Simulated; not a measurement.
## Changed inputs in constrained RPA: NiTe2 (1T sheet)

Wanted: the sensitivity and cost of U and J for NiTe2 (1T sheet).

Main program and level: unnamed code; constrained RPA on PBE, plane waves, PAW.

Most raw output is cut from this account.

**1. Set-up**

The cell holds 3 atoms: 1 Ni and 2 Te. Its edges and angles: a = 3.796 Å, b = 3.796 Å, c = 30.324 Å, α = 90.0°, β = 90.0°, γ = 120.0°. Vacuum lies along c.

The structure was relaxed with PBE. The structure was generated from a model, not taken from a measurement. The runs that relaxed it are not among those shown. The program's search for lower electronic states was switched off, so nothing shows that the state found is the lowest. Spin-orbit coupling is left out unless a step names it. The default PAW set here is soft_2. Its files were made with PBE. The Coulomb interaction is cut off across the vacuum.

**2. Base: Ni d + anion p, bands v9 to c2, 6×6×1 mesh, medium accuracy**

Constrained RPA screens the interaction with every transition except those inside the target bands, which a later many-body model would treat itself.

The input, input.yaml:

```yaml
crystal:
  lattice:
    - [0.0, 2.6844536, 2.6844536]
    - [2.6844536, -2.6844536, 0.0]
    - [17.50741215, 17.50741215, -17.50741215]
  atoms:
    - { symbol: Ni, position: [0.0, 0.0, 0.3176038264] }
    - { symbol: Te, position: [0.3333333333, 0.6666666667, 0.3623478082] }
    - { symbol: Te, position: [0.6666666667, 0.3333333333, 0.2728598446] }
  periodic: [true, true, false]
kpoints:
  mp_grid: { grid: [6, 6, 1] }
hamiltonian:
  xc: pbe
scf:
  occupations: { method: gaussian, width: 0.08 }
  n_extra_bands: 19
  max_iter: 150
  lower_state_search: "off"
output:
  crpa:
    kmesh: [6, 6, 1]
    target_bands: [v9, c2]
    projections: [{ species: Ni, l: d, shell: 3 }, { species: Te, l: p, shell: 5 }]
  local_orbitals:
    kmesh: [12, 12, 1]
    orbitals: [{ species: Ni, l: d, shell: 3 }, { species: Te, l: p, shell: 5 }]
    window: { bands: [v9, c2] }
    seedname: lo
```

The run is started by

```
> dft run input.yaml --threads 8 --pin off --max-ram 14745MiB --backend cpu --events-out ev --progress --plain --runs-dir out
```

Elapsed: 15 min, on 8 threads of Arm Neoverse V1, shared host; peak memory 3.7 GiB; 1.9 h of CPU time.

This step gave:

- U: 7.969 eV
- U prime (inter-orbital): 6.571 eV
- J: 0.6997 eV
- bare V: 25.01 eV
- bare J: 0.8558 eV
- stated bound on U: 0.01758 eV
- U over bare V: 0.3186
- electrons in the window: 18
- head of the constrained inverse dielectric matrix: 0.7488
- least eigenvalue of the projection's overlap: 0.6346
- target functions: 11
- bands in the sums: 54
- r.m.s. miss of the model bands: 5.26e-4 eV
- width of the target bands: 7.495 eV
- weight of the projected orbitals in the window: 0.9476

On the Ni d shell, screening brings the on-site interaction from 25.0 eV down to U = 7.97 eV.

**3. Changed: 3×3×1 mesh**

input.yaml, the sections that differ from step 2:

```yaml
output:
  crpa:
    kmesh: [3, 3, 1]
    target_bands: [v9, c2]
    projections: [{ species: Ni, l: d, shell: 3 }, { species: Te, l: p, shell: 5 }]
# crystal, kpoints, hamiltonian, scf: as in step 2
```

The job ended after 99 s (8 threads; peak memory 3.4 GiB; 12 min of CPU time).

Numbers from this step:

```yaml
u: 7.643 eV
u_prime_inter_orbital: 6.245 eV
j: 0.6991 eV
bare_v: 25.04 eV
bare_j: 0.8559 eV
stated_bound_on_u: 0.01725 eV
u_over_bare_v: 0.3052
electrons_in_the_window: 18.00
head_of_the_constrained_inverse_dielectric_matrix: 0.6655
least_eigenvalue_of_the_projection_s_overlap: 0.6544
target_functions: 11
bands_in_the_sums: 54
width_of_the_target_bands: 7.495 eV
weight_of_the_projected_orbitals_in_the_window: 0.9476
```

On the Ni d shell, screening brings the on-site interaction from 25.0 eV down to U = 7.64 eV.

**4. Changed: accuracy high**

input.yaml, as its differences from that of step 3:

```diff
@@ -21,4 +21,5 @@
   crpa:
-    kmesh: [3, 3, 1]
+    kmesh: [6, 6, 1]
     target_bands: [v9, c2]
     projections: [{ species: Ni, l: d, shell: 3 }, { species: Te, l: p, shell: 5 }]
+    accuracy: high
```

It took 20 min on 8 threads; peak memory 3.7 GiB; 2.6 h of CPU time.

This step gave:

```yaml
u: 7.971 eV
u_prime_inter_orbital: 6.574 eV
j: 0.6998 eV
bare_v: 25.01 eV
bare_j: 0.8558 eV
stated_bound_on_u: 0.002468 eV
u_over_bare_v: 0.3187
electrons_in_the_window: 18
head_of_the_constrained_inverse_dielectric_matrix: 0.7488
least_eigenvalue_of_the_projection_s_overlap: 0.6346
target_functions: 11
bands_in_the_sums: 54
width_of_the_target_bands: 7.495 eV
weight_of_the_projected_orbitals_in_the_window: 0.9476
```

On the Ni d shell, screening brings the on-site interaction from 25.0 eV down to U = 7.97 eV.

**5. Changed: sums over states on smooth products**

input.yaml, as its differences from that of step 4:

```diff
@@ -24,2 +24,5 @@
     projections: [{ species: Ni, l: d, shell: 3 }, { species: Te, l: p, shell: 5 }]
-    accuracy: high
+    accuracy: sum_over_states
+    pair_densities: pseudo
+    n_empty_bands: 50
+    ecut_chi: 136
```

Elapsed: 31 s, on 8 threads; peak memory 1.2 GiB; 3.7 min of CPU time.

This variant gives U = 9.27 eV against 7.97 eV. It is a finite sum over empty states with no bound on its error and stays out of the table below.

**6. Changed: one k-point**

input.yaml, as its differences from that of step 5:

```diff
@@ -21,8 +21,4 @@
   crpa:
-    kmesh: [6, 6, 1]
+    kmesh: [1, 1, 1]
     target_bands: [v9, c2]
     projections: [{ species: Ni, l: d, shell: 3 }, { species: Te, l: p, shell: 5 }]
-    accuracy: sum_over_states
-    pair_densities: pseudo
-    n_empty_bands: 50
-    ecut_chi: 136
```

The job ended after 16 s (8 threads; peak memory 3.2 GiB).

The run ended normally, though the input holds a fault or crude settings.

The fault put into this input: one k-point. It printed U = 6.10 eV, which is no property of the model meant.

**7. Side by side**

Times are wall times on 8 threads of Arm Neoverse V1, shared host, good to a factor of about two.

```tsv
run	bare V (eV)	U (eV)	J (eV)	bound on U (eV)	width (eV)	time
target window	25.01	7.969	0.700	0.0176	7.49	15 min
3×3×1 mesh	25.04	7.643	0.699	0.0172	7.49	99 s
accuracy high	25.01	7.971	0.700	0.0025	7.49	20 min
```

**8. Outcome**

- target window: U 7.97 eV, J 0.70 eV
- 3×3×1 mesh: U 7.64 eV, J 0.70 eV
- accuracy high: U 7.97 eV, J 0.70 eV

3×3×1 mesh moves U by −0.33 eV at 0.11 times the time. Accuracy high moves U by +0.003 eV (within the solver's bounds, for the mean over orbitals). The printed bound covers the solver alone, not the mesh, and no denser mesh than the base was run. The parent state is non-magnetic and the interaction static (zero frequency); U depends on the window and the orbitals, so it belongs to this model alone. A window that holds the anion p bands defines a model with explicit ligands; its U belongs to that model and is not the U of DFT+U.

[Paths, hosts, dates, memory and timing lines, banners, echoed tables and standing remarks are left out of the program output.]

[Logs are printed without paths, hosts, clocks, repeated set-up lines and the standing remarks that a program may print on its own settings, such as how far it seeks lower states.]

[Runs of the session that timed out or met a known fault of the program may be left out.]

[Hosts, paths, dates, database ids (printed as entryN), source tags and the programs' standing remarks are cut or masked in the printed files.]
